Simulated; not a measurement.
# Gap series from Rh(100) / 4.0 Å vacuum / Rh(100)

Aim: how fast does the conductance fall with the vacuum gap, starting from Rh(100) / 4.0 Å vacuum / Rh(100)?

Program: an electronic-structure code. Level of theory: plane-wave DFT, PBE, PAW files; density and current solved under bias between two reservoirs (Landauer), atoms on ideal sites; PAW set soft_1. Results are calculated unless marked as measured.

## Step 1: Starting point

The cell holds 26 atoms: 26 Rh. Its edges and angles: a = 2.689 Å, b = 2.689 Å, c = 63.637 Å, α = 90.0°, β = 90.0°, γ = 90.0°. It derives from Rh. Regions: left lead, 13 atoms (13 Rh); right lead, 13 atoms (13 Rh). Vacuum lies along c.

## Step 2: Gap of 4.0 Å

The density is solved on a 7×7 mesh with one point along the slab's normal, since vacuum closes the cell; the transmission takes a finer 16×16 mesh, because tunnelling weighs small parts of the zone. The current is taken at 300 K, and the energy step of 0.036 eV resolves that Fermi function; the density is filled with the wider smearing of 0.1 eV, which the coarser mesh needs. The outer part of each lead acts as a reservoir.

File input.yaml:

```yaml
crystal:
  lattice:
    - [2.6891977995, 0.0, 0.0]
    - [0.0, 2.6891977995, 0.0]
    - [0.0, 0.0, 63.6372]
  atoms:
    - { symbol: Rh, position: [0.0, 0.0, 0.1099985543] }
    - { symbol: Rh, position: [0.5, 0.5, 0.1398796616] }
    - { symbol: Rh, position: [0.0, 0.0, 0.1697607689] }
    - { symbol: Rh, position: [0.5, 0.5, 0.1996418761] }
    - { symbol: Rh, position: [0.0, 0.0, 0.2295229834] }
    - { symbol: Rh, position: [0.5, 0.5, 0.2594040907] }
    - { symbol: Rh, position: [0.0, 0.0, 0.289285198] }
    - { symbol: Rh, position: [0.5, 0.5, 0.3191663052] }
    - { symbol: Rh, position: [0.0, 0.0, 0.3490474125] }
    - { symbol: Rh, position: [0.5, 0.5, 0.3789285198] }
    - { symbol: Rh, position: [0.0, 0.0, 0.4088096271] }
    - { symbol: Rh, position: [0.5, 0.5, 0.4386907344] }
    - { symbol: Rh, position: [0.0, 0.0, 0.4685718416] }
    - { symbol: Rh, position: [0.0, 0.0, 0.5314281584] }
    - { symbol: Rh, position: [0.5, 0.5, 0.5613092656] }
    - { symbol: Rh, position: [0.0, 0.0, 0.5911903729] }
    - { symbol: Rh, position: [0.5, 0.5, 0.6210714802] }
    - { symbol: Rh, position: [0.0, 0.0, 0.6509525875] }
    - { symbol: Rh, position: [0.5, 0.5, 0.6808336948] }
    - { symbol: Rh, position: [0.0, 0.0, 0.710714802] }
    - { symbol: Rh, position: [0.5, 0.5, 0.7405959093] }
    - { symbol: Rh, position: [0.0, 0.0, 0.7704770166] }
    - { symbol: Rh, position: [0.5, 0.5, 0.8003581239] }
    - { symbol: Rh, position: [0.0, 0.0, 0.8302392311] }
    - { symbol: Rh, position: [0.5, 0.5, 0.8601203384] }
    - { symbol: Rh, position: [0.0, 0.0, 0.8900014457] }
kpoints:
  mp_grid: { grid: [7, 7, 1] }
hamiltonian:
  xc: pbe
  pseudopotentials: { kind: paw, paw: { folder: soft_1 } }
scf:
  occupations: { method: fermi_dirac, width: 0.1 }
  max_iter: 80
output:
  current_voltage:
    leads: [[5, 7], [18, 20]]
    bias: [0.4, 0.8]
    kmesh: [16, 16]
    de: 0.036
    electrode_ends: [12, 13]
  write_potential: true
  write_density: true
  volumetric_format: npy
  elf: true
```

Started as:

```bash
$ dft run input.yaml --threads 4 --pin off --max-ram 15360MiB --backend cpu --events-out ev --progress --plain --runs-dir out
```

Numbers of over 12 decimals in the logs are rounded to 6 here.

The log of the run:

```text
Engine: dft, aarch64-unknown-linux-gnu
Pseudopotentials: kind: paw
Pseudopotential: Rh, paw, valence charge 17, recommended cutoff 420 eV (normal), soft_1/Rh.paw
Functional definition: PBE
  parameter kappa = 0.804
  parameter beta = 0.066725
  exchange = pbe_x(kappa = kappa, mu = beta*pi^2/3)
  correlation = pbe_c(beta = beta)
Crystal: 26 atoms, lattice volume = 460.211 Å³
Basis set: ecut = 420 eV, 9129 PW (Γ)
Bands: 266, of which v1, the nominal top of the filled ones, is band 221 counted from 1 (220 counted from 0)
Symmetry: 16 space group operations
Space group: P4/mmm (ITA 123), of the structure as read, at distance tolerance 7.7e-5 Å
k-points: 10 of 49
Non-local potential: Rh, projectors of the file, l = 0: 3, l = 1: 2, l = 2: 2, l = 3: 1
PAW form: soft (Blöchl's): semilocal exchange-correlation on the pseudo side does not see the compensation charge
PAW one-centre angular grid: Rh, 590 points (default); XC on 64 Gauss nodes
Initial density: superposition of atomic densities (neutral atoms: chi_scale 0, normalization atom)
Initial wavefunctions: pseudopotential atomic-orbital guess
Functional: x = pbe(κ = 0.804, μ = 0.219515), c = pbe(β = 0.066725)
SCF iter   1: F=—  HF=-166485.127205 eV  |F-HF|=—  |Δ(HF+E_count)|=         —  Δρ=9.43e-2  dr2=4.19e1  ethr=3.10e-3  ⟨swp⟩=6.2  Hψ=9067  notcnv=0  defer=63
preconditioner: auto → LDOS  [metal: Δε(μ)=0.017 eV  Ē_g=6.156 eV  σ=0.100 eV  W_gap=0.04  n_scr=162 (ndim 8)  ℏωp=26.5 eV  f_vac=0.194  D(μ)=27.13/eV (n_scr^D=254)  β→1.0]
SCF iter   2: F=—  HF=-166494.926336 eV  |F-HF|=—  |Δ(HF+E_count)|=    9.80e0  Δρ=1.26e-1  dr2=6.93e1  ethr=3.10e-3  ⟨swp⟩=3.2  Hψ=7075  notcnv=0  defer=98
SCF iter   3: F=—  HF=-166474.203414 eV  |F-HF|=—  |Δ(HF+E_count)|=    2.07e1  Δρ=2.79e-2  dr2=3.00e0  ethr=3.10e-3  ⟨swp⟩=2.0  Hψ=5391  notcnv=0  defer=136
SCF iter   4: F=—  HF=-166473.210185 eV  |F-HF|=—  |Δ(HF+E_count)|=   9.93e-1  Δρ=2.27e-3  dr2=8.36e-2  ethr=6.78e-4  ⟨swp⟩=3.6  Hψ=6429  notcnv=0  defer=131
SCF iter   5: F=—  HF=-166473.203382 eV  |F-HF|=—  |Δ(HF+E_count)|=   6.80e-3  Δρ=8.09e-4  dr2=1.27e-2  ethr=1.89e-5  ⟨swp⟩=2.1  Hψ=3747  notcnv=0  defer=131
SCF iter   6: F=—  HF=-166473.204143 eV  |F-HF|=—  |Δ(HF+E_count)|=   7.61e-4  Δρ=6.95e-4  dr2=4.04e-3  ethr=2.87e-6  ⟨swp⟩=2.7  Hψ=4691  notcnv=0  defer=131
SCF iter   7: F=—  HF=-166473.203211 eV  |F-HF|=—  |Δ(HF+E_count)|=   9.32e-4  Δρ=1.32e-4  dr2=2.26e-4  ethr=9.15e-7  ⟨swp⟩=2.7  Hψ=4025  notcnv=0  defer=131
SCF iter   8: F=—  HF=-166473.203190 eV  |F-HF|=—  |Δ(HF+E_count)|=   2.08e-5  Δρ=5.11e-5  dr2=3.80e-5  ethr=5.10e-8  ⟨swp⟩=2.2  Hψ=3850  notcnv=0  defer=131
SCF iter   9: F=—  HF=-166473.204494 eV  |F-HF|=—  |Δ(HF+E_count)|=   1.30e-3  Δρ=1.52e-5  dr2=2.35e-6  ethr=8.61e-9  ⟨swp⟩=2.3  Hψ=4333  notcnv=0  defer=131
SCF iter  10: F=—  HF=-166473.204494 eV  |F-HF|=—  |Δ(HF+E_count)|=   8.67e-8  Δρ=6.17e-6  dr2=5.91e-7  ethr=5.31e-10  ⟨swp⟩=2.9  Hψ=4775  notcnv=0  defer=131
SCF iter  11: F=-166473.204494 eV  HF=-166473.204494 eV  |F-HF|=7.16e-9  |Δ(HF+E_count)|=   3.61e-8  Δρ=1.48e-6  dr2=2.60e-8  ethr=2.26e-11  ⟨swp⟩=10.5  Hψ=10512  notcnv=0
SCF 1 converged in 11 iterations: F = -166473.204494 eV  dr2 = 2.60e-8
  greatest PAW one-centre occupation: 1.000 electrons in one spin orbital (limit 2), on the Rh atom at site 14 (counted from 0), in its partial waves of l = 0
bias +0 V, iteration  1: dr2 3.78e-2 eV, mean Fermi level 16.2752 eV
bias +0 V, iteration  2: dr2 4.31e-3 eV, mean Fermi level 16.2781 eV
bias +0 V, iteration  3: dr2 1.92e-4 eV, mean Fermi level 16.2759 eV
bias +0 V, iteration  4: dr2 5.58e-6 eV, mean Fermi level 16.2774 eV
bias +0 V, iteration  5: dr2 1.57e-6 eV, mean Fermi level 16.2782 eV
bias +0 V, iteration  6: dr2 1.85e-7 eV, mean Fermi level 16.2784 eV
bias +0 V, iteration  7: dr2 2.31e-8 eV, mean Fermi level 16.2785 eV
bias +0.4 V, iteration  1: dr2 7.29e2 eV, mean Fermi level 16.2677 eV
bias +0.4 V, iteration  2: dr2 6.48e1 eV, mean Fermi level 16.2857 eV
bias +0.4 V, iteration  3: dr2 2.03e0 eV, mean Fermi level 16.2816 eV
bias +0.4 V, iteration  4: dr2 5.57e-2 eV, mean Fermi level 16.2837 eV
bias +0.4 V, iteration  5: dr2 2.31e-3 eV, mean Fermi level 16.2838 eV
bias +0.4 V, iteration  6: dr2 1.82e-4 eV, mean Fermi level 16.2837 eV
bias +0.4 V, iteration  7: dr2 1.23e-4 eV, mean Fermi level 16.2832 eV
bias +0.4 V, iteration  8: dr2 8.28e-6 eV, mean Fermi level 16.2834 eV
bias +0.4 V, iteration  9: dr2 2.15e-6 eV, mean Fermi level 16.2834 eV
bias +0.4 V, iteration 10: dr2 4.58e-7 eV, mean Fermi level 16.2834 eV
bias +0.4 V, iteration 11: dr2 4.53e-8 eV, mean Fermi level 16.2834 eV
bias +0.8 V, iteration  1: dr2 6.61e-1 eV, mean Fermi level 16.2899 eV
bias +0.8 V, iteration  2: dr2 1.57e-1 eV, mean Fermi level 16.2915 eV
bias +0.8 V, iteration  3: dr2 8.46e-3 eV, mean Fermi level 16.2914 eV
bias +0.8 V, iteration  4: dr2 8.21e-4 eV, mean Fermi level 16.2913 eV
bias +0.8 V, iteration  5: dr2 2.04e-4 eV, mean Fermi level 16.2905 eV
bias +0.8 V, iteration  6: dr2 4.17e-5 eV, mean Fermi level 16.2908 eV
bias +0.8 V, iteration  7: dr2 3.95e-6 eV, mean Fermi level 16.2908 eV
bias +0.8 V, iteration  8: dr2 1.19e-6 eV, mean Fermi level 16.2908 eV
bias +0.8 V, iteration  9: dr2 2.79e-7 eV, mean Fermi level 16.2908 eV
bias +0.8 V, iteration 10: dr2 2.40e-8 eV, mean Fermi level 16.2908 eV
transmission: 189 of 1890 steps passed
transmission: 378 of 1890 steps passed
[...]
transmission: 1935 of 1935 steps passed
WARN: The output density's exchange-correlation potential varies sharply where the density is thin. Do not read a vacuum level from v_tot or v_xc, or from such a field of the output density. On a cell that repeats whose density bears no net charge and no dipole along the vacuum's axis use v_es (v_loc + v_h of the components); under efield.dipole_correction with no amplitude use v_es + v_field, which holds any externa [...]
SCF converged after 11 iterations
Free energy (F): -166473.204494 eV
Harris-Foulkes:  -166473.204494 eV  (|F-HF|=7.16e-9)
Internal energy: -166472.111431 eV  (E = F + TS)
E sigma→0 (E₀):  -166472.657963 eV
Entropy (-TS):   -1.093064 eV (-42.041 meV/atom)
Fermi energy:    16.274177 eV
--- Per-component energies (eV) ---
  E_band       = -4868.380407
  E_kinetic    = 13964.478548
  E_local      = -845136.952372  (includes V_loc(G=0)·N_el)
  E_nonlocal   = 7759.195632
  E_hartree    = 416319.029366
  E_xc         = -5242.021542
  E_vxc        = -6577.529278  (∫ρ·V_xc dr)
  E_paw        = -93688.328090  (= ΣΔE_a)
  E_vpaw       = -7515.495687  (= ΣTr[D̂ρ^β])
  E_aug_tail   = 0.002069  (compensation charges beyond the density's cutoff)
  E_ewald      = 339552.484957
  E_smearing   = -1.093064  (= −TS)
  E_closure    = 0.000000  (closes the sum)
  Σ components = -166473.204494   (vs F -166473.204494, Δ=0.00e0)
--- Band table (eV; the first three rows and the last of 10) ---
  k-point 0: bands = [... 217 lower, 15.9403, 15.9634, 15.9634, 15.9680, 15.9680, 16.1281, 16.1281, 16.2409, ... 41 higher]
  k-point 1: bands = [... 217 lower, 15.5798, 15.6005, 15.6193, 15.6196, 15.7091, 15.7641, 15.8877, 15.8895, ... 41 higher]
  k-point 2: bands = [... 217 lower, 15.7771, 15.7954, 15.8252, 15.8273, 15.8277, 15.8961, 15.9310, 15.9855, ... 41 higher]
  k-point 9: bands = [... 217 lower, 16.9376, 16.9401, 16.9401, 16.9436, 16.9436, 16.9481, 16.9481, 16.9665, ... 41 higher]
--- Current–voltage curve ---
  leads      : [5, 7] from 7.00 to 29.82 and [18, 20] from 33.82 to 56.64 Å, reservoirs outside 21.52 and 42.12
  electrodes : end at 29.82 and 33.82 Å
  density    : 278 bands, filled at a thermal energy of 1.000e-1 eV; current at 300 K
  bias (V)   current (A)   every other point   every other energy   edges, levels   drop (V)   electrons moved   misfit (meV)   iterations
        +0      0.0000e0            0.0000e0             0.0000e0        0.0000e0     +0.000            0.00e0           17.4   7
      +0.4     1.4013e-5           1.4190e-5            1.3997e-5       1.1520e-7     +0.325           4.63e-3           31.9   11
      +0.8     2.3092e-5           2.2290e-5            2.3153e-5       2.3801e-8     +0.660           8.86e-3           50.7   10
  At 0 V the conductance is 4.1097e-5 S, 5.6829e14 S/m².
```

Wall time 15 min (4 threads of Arm Neoverse V1, shared host); peak memory 4.1 GiB; 44 min of CPU time.

Reading the cycles: dr2 is the Hartree energy of the density residual (eV), the measure of convergence; HF is the Harris–Foulkes estimate of the energy, which meets the free energy F at convergence.

Numbers from this step:

* free energy: -166473.2045 eV
* energy at zero smearing: -166472.6580 eV
* Fermi energy: 16.27 eV
* conductance at 0 V: 5.68e14 S/m²
* conductance at 0 V per cell: 0.5304 G₀
* current at 0.4 V: 1.40e-5 A
* voltage drop at 0.4 V: 0.3246 V
* current at 0.8 V: 2.31e-5 A
* voltage drop at 0.8 V: 0.6597 V
* cell area: 7.232 Å²
* I/V at the lowest positive bias, per cell: 0.4522 G₀

Cell area 7.232 Å². The current through one cell, I by bias:

```tsv
bias (V)	current through one cell, I (μA)
0.000	0
0.400	14.0
0.800	23.1
```

Curves for up to five of the biases; the window between the two Fermi levels is ±V/2. Table of transmission per spin, zone mean by energy, zero at the mean Fermi level; read off at these points:

```tsv
energy (eV)	0 V	0.4 V	0.8 V
-0.684	-	-	0.303
-0.612	-	-	0.297
-0.540	-	-	0.316
-0.504	-	-	0.328
-0.432	-	0.321	0.374
-0.360	-	0.353	0.323
-0.288	0.518	0.436	0.362
-0.216	0.553	0.448	0.397
-0.180	0.546	0.426	0.392
-0.108	0.526	0.468	0.419
-0.036	0.544	0.478	0.429
0.000	0.528	0.443	0.393
0.036	0.534	0.482	0.381
0.072	0.542	0.453	0.378
0.108	0.534	0.451	0.351
0.180	0.514	0.443	0.385
0.216	0.525	0.423	0.347
0.288	0.496	0.429	0.342
0.360	-	0.373	0.346
0.432	-	0.362	0.331
0.504	-	-	0.310
0.540	-	-	0.319
0.612	-	-	0.317
0.684	-	-	0.315
```

Open channels of the leads at 0 V, zone mean against energy, zero at the Fermi level:

```tsv
energy (eV)	channels left	channels right
-0.288	1.89	1.89
-0.252	1.92	1.92
-0.216	1.98	1.98
-0.180	2.05	2.05
-0.144	2.11	2.11
-0.108	2.23	2.23
-0.072	2.30	2.30
-0.036	2.30	2.30
0.000	2.33	2.33
0.036	2.27	2.27
0.072	2.23	2.23
0.108	2.28	2.28
0.144	2.28	2.28
0.180	2.20	2.20
0.216	2.36	2.36
0.252	2.42	2.42
0.288	2.42	2.42
```

Hartree potential energy less that at 0 V, planar mean against z:

```tsv
z (Å)	0.4 V (eV)	0.8 V (eV)
0	0.00383	0.0140
2	0.0776	0.162
4	0.151	0.309
6	0.203	0.412
8	0.204	0.411
10	0.201	0.408
12	0.197	0.401
14	0.191	0.391
16	0.185	0.379
18	0.178	0.363
20	0.171	0.346
22	0.164	0.333
24	0.152	0.306
26	0.136	0.275
28	0.123	0.246
30	0.136	0.267
32	-0.0440	-0.124
34	-0.161	-0.332
36	-0.153	-0.317
38	-0.156	-0.320
40	-0.162	-0.330
42	-0.163	-0.331
44	-0.163	-0.332
46	-0.166	-0.339
48	-0.175	-0.354
50	-0.181	-0.364
52	-0.189	-0.376
54	-0.193	-0.384
56	-0.195	-0.387
58	-0.191	-0.377
60	-0.130	-0.254
62	-0.0566	-0.107
```

Electrostatic potential energy in the ca plane at fractional y = 0.000, with atoms of Rh within 0.2 Å of it. With pseudopotentials it is smooth inside the atoms' cores, unlike the true potential.

Ten even steps from '0' (-57 eV) to '9' (21 eV), each cell a mean:
```
04899997200279999851004899997200279999999999
36999998532589999974237999998532589999999999
78999999877899999987778999999877899999999999
99999999999999999999999999999999999999999999
89999999988899999998889999999988999999999999
57999998744689999985458999998644689999999999
15899997310379999852015899997311379999999999
04899996200169999840004899996200169999999999
```
Columns run along c (16.0 Å, from fractional 0.72 to 0.97 of the cell; values clipped at the 3rd and 97th percentile), rows up along a (2.7 Å). Atoms in or near the plane, at fractional coordinates: Rh at (0.77, 0.00), Rh at (0.83, 0.00), Rh at (0.89, 0.00).

ELF in the ca plane at fractional y = 0.000, with atoms of Rh within 0.2 Å of it. It is the smooth field of the valence electrons, not physical close to the nuclei.

Values, 5 rows by 16 columns, each cell a mean:
```
0.46 0.21 0.26 0.64 0.37 0.21 0.32 0.65 0.30 0.20 0.41 0.64 0.22 0.05 0.01 0.00
0.26 0.25 0.25 0.32 0.25 0.25 0.25 0.32 0.25 0.24 0.25 0.34 0.17 0.05 0.01 0.00
0.26 0.27 0.27 0.25 0.26 0.27 0.27 0.25 0.27 0.26 0.24 0.26 0.19 0.05 0.01 0.00
0.32 0.24 0.24 0.44 0.28 0.24 0.26 0.44 0.25 0.23 0.29 0.45 0.18 0.05 0.01 0.00
0.51 0.19 0.28 0.70 0.42 0.19 0.36 0.71 0.33 0.19 0.45 0.69 0.25 0.05 0.01 0.00
```
Columns run along c (16.0 Å, from fractional 0.72 to 0.97 of the cell), rows up along a (2.7 Å). Atoms in or near the plane, at fractional coordinates: Rh at (0.77, 0.00), Rh at (0.83, 0.00), Rh at (0.89, 0.00).

Valence density in the ca plane at fractional y = 0.000, with atoms of Rh within 0.2 Å of it. It is the smooth field of the valence electrons, not physical close to the nuclei.

Ten even steps from '0' (0 e/Å³) to '9' (13 e/Å³), each cell a mean:
```
62000000377300000015861000000377300000000000
20000000133100000002320000000133100000000000
00000000000000000000000000000000000000000000
00000000000000000000000000000000000000000000
00000000000000000000000000000000000000000000
10000000011000000001210000000011000000000000
41000000255200000014641000000255200000000000
72000000489410000026972000000499400000000000
```
Columns run along c (16.0 Å, from fractional 0.72 to 0.97 of the cell), rows up along a (2.7 Å). Atoms in or near the plane, at fractional coordinates: Rh at (0.77, 0.00), Rh at (0.83, 0.00), Rh at (0.89, 0.00).

I/V at 0.4 V is 0.4522 G0 per cell.

By hand: at 0.8 V the transmission averages 0.371 per spin between −V/2 and V/2, so I ≈ G0 T V = 7.748×10⁻⁵ S × 0.371 × 0.8 V = 2.3e-5 A, against 2.3e-5 A from the program's sum.

(Continued in part 2 of 2.)

[Logs are printed without paths, hosts, clocks, repeated set-up lines and the standing remarks that a program may print on its own settings, such as how far it seeks lower states.]

[Hosts, paths, dates, database ids (printed as entryN), source tags and the programs' standing remarks are cut or masked in the printed files.]
